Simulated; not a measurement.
# Dielectric response of MgF2 (110) films, part 3 of 6

Aim: the electronic and static ε of rutile MgF2 (110) from films of several thicknesses in a field.

Plane-wave DFT, PBE, built-in PAW (the session's first sound run).

So far, equivalent conductor thickness p/(ε₀AE) (Å): step 6 (response with the atoms held, 12 atoms, units 2) 3.65.

### Step 9. Response with the atoms relaxed, 12 atoms, units 2

This step: plane-wave DFT, PBE, built-in PAW; response to a field along the normal, atoms relaxed.

The two relaxed runs give the static response.

This step gave:

```yaml
equivalent_conductor_thickness_p_eps_0ae: 5.820 Å
```

Local field over the applied field, running mean. From the potentials at -0.05 and 0.05 V/Å; running mean over 3.27 Å, taken twice. Local field over applied field against z:

```
z (Å)  local field over applied field
  4.0                           0.997
  4.5                           0.999
  5.0                           0.995
  5.5                           0.986
  6.0                           0.973
  6.5                           0.942
  7.0                           0.880
  7.5                           0.797
  8.0                           0.683
  8.5                           0.568
  9.0                           0.451
  9.5                           0.339
 10.0                           0.266
 10.5                           0.213
 11.0                           0.191
 11.5                           0.184
 12.0                           0.180
 12.5                           0.187
 13.0                           0.191
 13.5                           0.227
 14.0                           0.287
 14.5                           0.370
 15.0                           0.487
 15.5                           0.603
 16.0                           0.720
 16.5                           0.825
 17.0                           0.901
 17.5                           0.956
 18.0                           0.977
 18.5                           0.989
 19.0                           0.996
 19.5                           0.999
```

The induced dipole is that of a conductor 5.82 Å thick.

### Step 10. Relaxing the film, 18 atoms, units 3

This step: plane-wave DFT, PBE, built-in PAW.

System of this step: MgF2 (110), 3 units. The cell holds 18 atoms: 12 F and 6 Mg. Its edges and angles: a = 3.052 Å, b = 6.541 Å, c = 27.118 Å, α = 90.0°, β = 90.0°, γ = 90.0°. It derives from MgF2 (rutile MgF2). Vacuum lies along c.

The next thickness, treated alike, so that differences show the interior and the faces cancel.

File input.yaml:

```yaml
crystal:
  lattice:
    - [3.052, 0.0, 0.0]
    - [0.0, 6.54073773, 0.0]
    - [0.0, 0.0, 27.11778839]
  atoms:
    - { symbol: F, position: [0.0, 0.5, 0.331885472] }
    - { symbol: Mg, position: [0.0, 0.0, 0.3794013429] }
    - { symbol: Mg, position: [0.5, 0.5, 0.3794013429] }
    - { symbol: F, position: [0.5, 0.803, 0.3794013429] }
    - { symbol: F, position: [0.5, 0.197, 0.3794013429] }
    - { symbol: F, position: [0.0, 0.5, 0.4269172138] }
    - { symbol: F, position: [0.0, 0.0, 0.4524841291] }
    - { symbol: Mg, position: [0.0, 0.5, 0.5] }
    - { symbol: Mg, position: [0.5, 0.0, 0.5] }
    - { symbol: F, position: [0.5, 0.303, 0.5] }
    - { symbol: F, position: [0.5, 0.697, 0.5] }
    - { symbol: F, position: [0.0, 0.0, 0.5475158709] }
    - { symbol: F, position: [0.0, 0.5, 0.5730827862] }
    - { symbol: Mg, position: [0.0, 0.0, 0.6205986571] }
    - { symbol: Mg, position: [0.5, 0.5, 0.6205986571] }
    - { symbol: F, position: [0.5, 0.803, 0.6205986571] }
    - { symbol: F, position: [0.5, 0.197, 0.6205986571] }
    - { symbol: F, position: [0.0, 0.5, 0.668114528] }
kpoints:
  mp_grid: { grid: [8, 4, 1] }
hamiltonian:
  xc: pbe
scf:
  occupations: { method: fixed }
  convergence: { dr2_threshold: 1.0e-09 }
efield:
  axis: 3
  dipole_correction: true
  ramp_position: 0.97
  ramp_width: 0.06
relax:
  f_tol: 0.003
  max_steps: 100
output:
  write_potential: true
  write_density: true
  volumetric_format: npy
```

Run with:

```bash
> dft run input.yaml --threads 4 --pin off --max-ram 16384MiB --backend cpu --events-out ev --progress --plain --runs-dir out
```

Numbers of over 12 decimals in the logs are rounded to 6 here.

Log:

```text
[...]
Crystal: 18 atoms, lattice volume = 541.334 Å³
Basis set: ecut = 420 eV, 10485 PW (Γ), exchange–correlation on 48×90×384 points (8 copies of the dense FFT grid, shifted against one another)
Bands: 90, of which v1, the nominal top of the filled ones, is band 72 counted from 1 (71 counted from 0)
Symmetry: 4 space group operations
k-points: 15 of 32
[...]
- { symbol: F, position: [-3.1014689547708707e-19, 0, 0.548145] }
    - { symbol: F, position: [-9.833237483150865e-19, 0.500000, 0.575076] }
    - { symbol: Mg, position: [3.59881502744442e-19, 0, 0.619869] }
    - { symbol: Mg, position: [0.5, 0.500000, 0.629024] }
    - { symbol: F, position: [0.5, 0.811974, 0.627837] }
    - { symbol: F, position: [0.5, 0.188026, 0.627837] }
    - { symbol: F, position: [-1.6382491393895172e-18, 0.500000, 0.671436] }
[key lines of the parts left out:]
SCF converged after 5 iterations
Free energy (F): -21271.760900 eV
Fermi energy:    -4.372925 eV
Dipole field:    D = 0.000000 V/Å  (p = 0.000000 e·Å, saw-weighted, corrected)
Work function:   Φ+ = 8.8010 eV   Φ− = 8.8010 eV
```

Wall time 91 s (4 threads of Arm Neoverse V1, shared host); peak memory 1.4 GiB.

The steps of the relaxation:

```
step  energy less that of the first step (eV)  largest force component (eV/Å)
   1                                   0.0000                          1.3972
   2                                  -0.2727                          1.1838
   3                                  -0.5030                          0.2351
   4                                  -0.5144                          0.0314
   5                                  -0.5147                          0.0099
   6                                  -0.5147                          0.0008
```

The run keeps the 4 symmetry operations that it works with, so distortions that break them were not tested.

The atoms that moved most (Å):

```
atom     dx      dy      dz  length
 Mg3  0.000   0.000  -0.228   0.228
Mg15  0.000   0.000   0.228   0.228
 F16  0.000   0.059   0.196   0.205
 F17  0.000  -0.059   0.196   0.205
  F4  0.000   0.059  -0.196   0.205
  F5  0.000  -0.059  -0.196   0.205
  F1  0.000   0.000  -0.090   0.090
 F18  0.000   0.000   0.090   0.090
```

The relaxation took 6 steps and lowered the energy by 0.51 eV; the largest force on the free atoms ends at 8.4e-4 eV/Å.

The gap is 5.86 eV, with the valence edge 8.80 eV and the conduction edge 2.94 eV under the upper vacuum level.

### Step 11. Single point on the relaxed film, 18 atoms, units 3

The next thickness, treated alike, so that differences show the interior and the faces cancel.

File input.yaml:

```yaml
crystal:
  lattice:
    - [3.052, 0.0, 0.0]
    - [0.0, 6.54073773, 0.0]
    - [0.0, 0.0, 27.11778839]
  atoms:
    - { symbol: F, position: [0.0, 0.5, 0.3285640044] }
    - { symbol: Mg, position: [0.0, 0.0, 0.3801309852] }
    - { symbol: Mg, position: [0.5, 0.5, 0.3709760843] }
    - { symbol: F, position: [0.5, 0.8119742058, 0.3721630629] }
    - { symbol: F, position: [0.5, 0.1880257942, 0.3721630629] }
    - { symbol: F, position: [0.0, 0.5, 0.424923574] }
    - { symbol: F, position: [0.0, 0.0, 0.4518553228] }
    - { symbol: Mg, position: [0.0, 0.5, 0.4999999997] }
    - { symbol: Mg, position: [0.5, 0.0, 0.5000000003] }
    - { symbol: F, position: [0.5, 0.3005869463, 0.4999999994] }
    - { symbol: F, position: [0.5, 0.6994130537, 0.4999999994] }
    - { symbol: F, position: [0.0, 0.0, 0.548144678] }
    - { symbol: F, position: [0.0, 0.5, 0.5750764254] }
    - { symbol: Mg, position: [0.0, 0.0, 0.6198690156] }
    - { symbol: Mg, position: [0.5, 0.5, 0.6290239156] }
    - { symbol: F, position: [0.5, 0.8119742058, 0.6278369375] }
    - { symbol: F, position: [0.5, 0.1880257942, 0.6278369375] }
    - { symbol: F, position: [0.0, 0.5, 0.6714359953] }
kpoints:
  mp_grid: { grid: [8, 4, 1] }
hamiltonian:
  xc: pbe
scf:
  occupations: { method: fixed }
  convergence: { dr2_threshold: 1.0e-09 }
efield:
  axis: 3
  dipole_correction: true
  ramp_position: 0.97
  ramp_width: 0.06
output:
  eigenvalues: true
  write_potential: true
  write_density: true
  volumetric_format: npy
  elf: true
```

Log:

```text
[...]
Crystal: 18 atoms, lattice volume = 541.334 Å³
Basis set: ecut = 420 eV, 10485 PW (Γ)
Bands: 90, of which v1, the nominal top of the filled ones, is band 72 counted from 1 (71 counted from 0)
Symmetry: 4 space group operations
k-points: 15 of 32
[...]
k-point 1: bands = [... 68 lower, -4.7135, -4.6651, -4.4586, -4.4545, 1.8112, 2.1613, 3.2109, 4.3022, ... 14 higher]
  k-point 2: bands = [... 68 lower, -4.6962, -4.6563, -4.5067, -4.5020, 2.3357, 2.5041, 3.2938, 3.6740, ... 14 higher]
  k-point 14: bands = [... 68 lower, -4.5617, -4.5570, -4.3915, -4.3912, 5.3636, 5.3716, 6.5630, 6.7261, ... 14 higher]
[key lines of the parts left out:]
SCF converged after 9 iterations
Free energy (F): -21271.761069 eV
Fermi energy:    -4.372887 eV
Dipole field:    D = 0.000000 V/Å  (p = 0.000000 e·Å, saw-weighted, corrected)
Work function:   Φ+ = 8.8009 eV   Φ− = 8.8009 eV
```

Wall time 26 s (4 threads); peak memory 1.6 GiB.

The gap is 5.86 eV, with the valence edge 8.80 eV and the conduction edge 2.94 eV under the upper vacuum level.

### Step 12. Single point, 18 atoms, units 3, field 0.05 V/Å

input.yaml: that of step 11 with these lines changed.

```diff
@@ -30,3 +30,3 @@
   occupations: { method: fixed }
-  convergence: { dr2_threshold: 1.0e-09 }
+  convergence: { dr2_threshold: 1.0e-10 }
 efield:
@@ -36,4 +36,4 @@
   ramp_width: 0.06
+  amplitude: 0.05
 output:
-  eigenvalues: true
   write_potential: true
@@ -41,2 +41 @@
   volumetric_format: npy
-  elf: true
```

Log:

```text
[...]
Crystal: 18 atoms, lattice volume = 541.334 Å³
Basis set: ecut = 420 eV, 10485 PW (Γ)
Bands: 90, of which v1, the nominal top of the filled ones, is band 72 counted from 1 (71 counted from 0)
Symmetry: 4 space group operations
k-points: 15 of 32
[...]
k-point 0: bands = [... 68 lower, -4.6687, -4.5896, -4.5231, -4.2992, 1.4700, 1.9363, 3.0394, 4.0741, ... 14 higher]
  k-point 1: bands = [... 68 lower, -4.6678, -4.5799, -4.5679, -4.3445, 1.7880, 2.1793, 3.2094, 4.2144, ... 14 higher]
  k-point 2: bands = [... 68 lower, -4.6670, -4.6163, -4.5666, -4.3923, 2.2857, 2.5508, 3.2857, 3.6713, ... 14 higher]
  k-point 14: bands = [... 68 lower, -4.6701, -4.5062, -4.4484, -4.2766, 5.2499, 5.4847, 6.5208, 6.7635, ... 14 higher]
[key lines of the parts left out:]
SCF converged after 12 iterations
Free energy (F): -21271.761799 eV
Fermi energy:    -4.258380 eV
Dipole field:    D = 0.009762 V/Å  (p = 0.029205 e·Å, saw-weighted, corrected)
```

Elapsed: 28 s, on 4 threads; peak memory 1.6 GiB.

The dipole is 0.0292 e·Å, and the gap on the mesh 5.728 eV.

### Step 13. Single point, 18 atoms, units 3, field -0.05 V/Å

input.yaml: that of step 12 with these lines changed.

```diff
@@ -36,3 +36,3 @@
   ramp_width: 0.06
-  amplitude: 0.05
+  amplitude: -0.05
 output:
```

Log:

```text
[...]
Crystal: 18 atoms, lattice volume = 541.334 Å³
Basis set: ecut = 420 eV, 10485 PW (Γ)
Bands: 90, of which v1, the nominal top of the filled ones, is band 72 counted from 1 (71 counted from 0)
Symmetry: 4 space group operations
k-points: 15 of 32
[...]
k-point 0: bands = [... 68 lower, -4.6687, -4.5896, -4.5231, -4.2992, 1.4700, 1.9363, 3.0394, 4.0741, ... 14 higher]
  k-point 1: bands = [... 68 lower, -4.6678, -4.5799, -4.5679, -4.3445, 1.7880, 2.1793, 3.2094, 4.2144, ... 14 higher]
  k-point 2: bands = [... 68 lower, -4.6670, -4.6163, -4.5666, -4.3923, 2.2857, 2.5508, 3.2857, 3.6713, ... 14 higher]
  k-point 14: bands = [... 68 lower, -4.6701, -4.5062, -4.4484, -4.2766, 5.2499, 5.4847, 6.5208, 6.7635, ... 14 higher]
[key lines of the parts left out:]
SCF converged after 12 iterations
Free energy (F): -21271.761799 eV
Fermi energy:    -4.258380 eV
Dipole field:    D = -0.009762 V/Å  (p = -0.029205 e·Å, saw-weighted, corrected)
```

Run time: 28 s. Hardware: 4 threads; peak memory 1.6 GiB; 1.9 min of CPU time.

The dipole is -0.0292 e·Å, and the gap on the mesh 5.728 eV.

### Step 14. Response with the atoms held, 18 atoms, units 3

This step: plane-wave DFT, PBE, built-in PAW; response to a field along the normal, atoms held.

Local field over the applied field, running mean. From the potentials at -0.05 and 0.05 V/Å; running mean over 3.27 Å, taken twice. The local field over applied field by z:

z (Å), local field over applied field and a bar from the least value:
```
      4.0      0.989 #############################
      4.5      0.999 ##############################
      5.0      0.996 ##############################
      5.5      0.988 #############################
      6.0      0.972 ############################
      6.5      0.946 ###########################
      7.0      0.905 ########################
      7.5      0.852 #####################
      8.0      0.790 ##################
      8.5      0.723 ##############
      9.0      0.658 ##########
      9.5      0.600 ######
     10.0      0.556 ####
     10.5      0.527 ##
     11.0      0.509 #
     11.5      0.500 
     12.0      0.497 
     12.5      0.498 
     13.0      0.499 
     13.5      0.499 
     14.0      0.499 
     14.5      0.498 
     15.0      0.497 
     15.5      0.498 
     16.0      0.506 #
     16.5      0.522 ##
     17.0      0.548 ###
     17.5      0.588 #####
     18.0      0.643 #########
     18.5      0.708 #############
     19.0      0.775 #################
     19.5      0.838 ####################
     20.0      0.894 ########################
     20.5      0.937 ##########################
     21.0      0.967 ############################
     21.5      0.985 #############################
     22.0      0.995 ##############################
     22.5      0.998 ##############################
     23.0      0.998 ##############################
```

The induced dipole is that of a conductor 5.29 Å thick.

### Step 15. Relaxing the film, 24 atoms, units 4

This step: plane-wave DFT, PBE, built-in PAW.

System of this step: MgF2 (110), 4 units. The cell holds 24 atoms: 16 F and 8 Mg. Cell: a = 3.052 Å, b = 6.541 Å, c = 30.388 Å, α = 90.0°, β = 90.0°, γ = 90.0°. It derives from MgF2 (rutile MgF2). Vacuum lies along c.

The next thickness, treated alike, so that differences show the interior and the faces cancel.

File input.yaml:

```yaml
crystal:
  lattice:
    - [3.052, 0.0, 0.0]
    - [0.0, 6.54073773, 0.0]
    - [0.0, 0.0, 30.388157253]
  atoms:
    - { symbol: F, position: [0.0, 0.5, 0.296168008] }
    - { symbol: Mg, position: [0.0, 0.0, 0.3385702281] }
    - { symbol: Mg, position: [0.5, 0.5, 0.3385702281] }
    - { symbol: F, position: [0.5, 0.803, 0.3385702281] }
    - { symbol: F, position: [0.5, 0.197, 0.3385702281] }
    - { symbol: F, position: [0.0, 0.5, 0.3809724482] }
    - { symbol: F, position: [0.0, 0.0, 0.4037878559] }
    - { symbol: Mg, position: [0.0, 0.5, 0.446190076] }
    - { symbol: Mg, position: [0.5, 0.0, 0.446190076] }
    - { symbol: F, position: [0.5, 0.303, 0.446190076] }
    - { symbol: F, position: [0.5, 0.697, 0.446190076] }
    - { symbol: F, position: [0.0, 0.0, 0.4885922961] }
    - { symbol: F, position: [0.0, 0.5, 0.5114077039] }
    - { symbol: Mg, position: [0.0, 0.0, 0.553809924] }
    - { symbol: Mg, position: [0.5, 0.5, 0.553809924] }
    - { symbol: F, position: [0.5, 0.803, 0.553809924] }
    - { symbol: F, position: [0.5, 0.197, 0.553809924] }
    - { symbol: F, position: [0.0, 0.5, 0.5962121441] }
    - { symbol: F, position: [0.0, 0.0, 0.6190275518] }
    - { symbol: Mg, position: [0.0, 0.5, 0.6614297719] }
    - { symbol: Mg, position: [0.5, 0.0, 0.6614297719] }
    - { symbol: F, position: [0.5, 0.303, 0.6614297719] }
    - { symbol: F, position: [0.5, 0.697, 0.6614297719] }
    - { symbol: F, position: [0.0, 0.0, 0.703831992] }
kpoints:
  mp_grid: { grid: [8, 4, 1] }
hamiltonian:
  xc: pbe
scf:
  occupations: { method: fixed }
  convergence: { dr2_threshold: 1.0e-09 }
efield:
  axis: 3
  dipole_correction: true
  ramp_position: 0.97
  ramp_width: 0.06
relax:
  f_tol: 0.003
  max_steps: 100
output:
  write_potential: true
  write_density: true
  volumetric_format: npy
```

Log:

```text
[...]
Crystal: 24 atoms, lattice volume = 606.618 Å³
Basis set: ecut = 420 eV, 11755 PW (Γ), exchange–correlation on 48×90×432 points (8 copies of the dense FFT grid, shifted against one another)
Bands: 120, of which v1, the nominal top of the filled ones, is band 96 counted from 1 (95 counted from 0)
Symmetry: 4 space group operations
k-points: 15 of 32
[...]
- { symbol: F, position: [8.606254661646231e-18, 0, 0.624218] }
    - { symbol: Mg, position: [-2.9562726604034934e-18, 0.5, 0.659647] }
    - { symbol: Mg, position: [0.500000, 0, 0.672464] }
    - { symbol: F, position: [0.500000, 0.311761, 0.668235] }
    - { symbol: F, position: [0.500000, 0.688239, 0.668235] }
    - { symbol: F, position: [1.0328586055240374e-17, 0, 0.710061] }
[key lines of the parts left out:]
SCF converged after 5 iterations
Free energy (F): -28362.925394 eV
Fermi energy:    -3.641641 eV
Dipole field:    D = -0.000000 V/Å  (p = -0.000000 e·Å, saw-weighted, corrected)
Work function:   Φ+ = 8.9742 eV   Φ− = 8.9742 eV
```

The job ended after 3.3 min (4 threads; peak memory 1.9 GiB; 13 min of CPU time).

Step by step:

```
step  energy less that of the first step (eV)  largest force component (eV/Å)
   1                                   0.0000                          1.4017
   2                                  -0.3104                          1.2392
   3                                  -0.5874                          0.2233
   4                                  -0.6063                          0.0800
   5                                  -0.6054                          0.1096
   6                                  -0.6086                          0.0173
   7                                  -0.6087                          0.0060
   8                                  -0.6087                          0.0007
```

Relaxation step 5 was tried and not accepted.

Forces are held to the 4 operations that the run works with; a distortion that breaks them can't arise in this run.

The atoms that moved most (Å):

```
atom     dx      dy      dz  length
 Mg3  0.000   0.000  -0.335   0.335
Mg21  0.000   0.000   0.335   0.335
 F23  0.000  -0.057   0.207   0.215
 F22  0.000   0.057   0.207   0.215
  F4  0.000   0.057  -0.207   0.215
  F5  0.000  -0.057  -0.207   0.215
  F1  0.000   0.000  -0.189   0.189
 F24  0.000   0.000   0.189   0.189
```

The relaxation took 8 steps and lowered the energy by 0.61 eV; the largest force on the free atoms ends at 7.2e-4 eV/Å.

The gap is 5.96 eV, with the valence edge 8.97 eV and the conduction edge 3.01 eV under the upper vacuum level.

(Part 3 of 6 ends here.)

[Logs are printed without paths, hosts, clocks, repeated set-up lines and the standing remarks that a program may print on its own settings, such as how far it seeks lower states.]

[Hosts, paths, dates, database ids (printed as entryN), source tags and the programs' standing remarks are cut or masked in the printed files.]

[Maps of the electrostatic potential energy from the program leave out the sawtooth potential of an applied field or a dipole correction, so their vacuum need not be flat; planar profiles and work functions include it.]
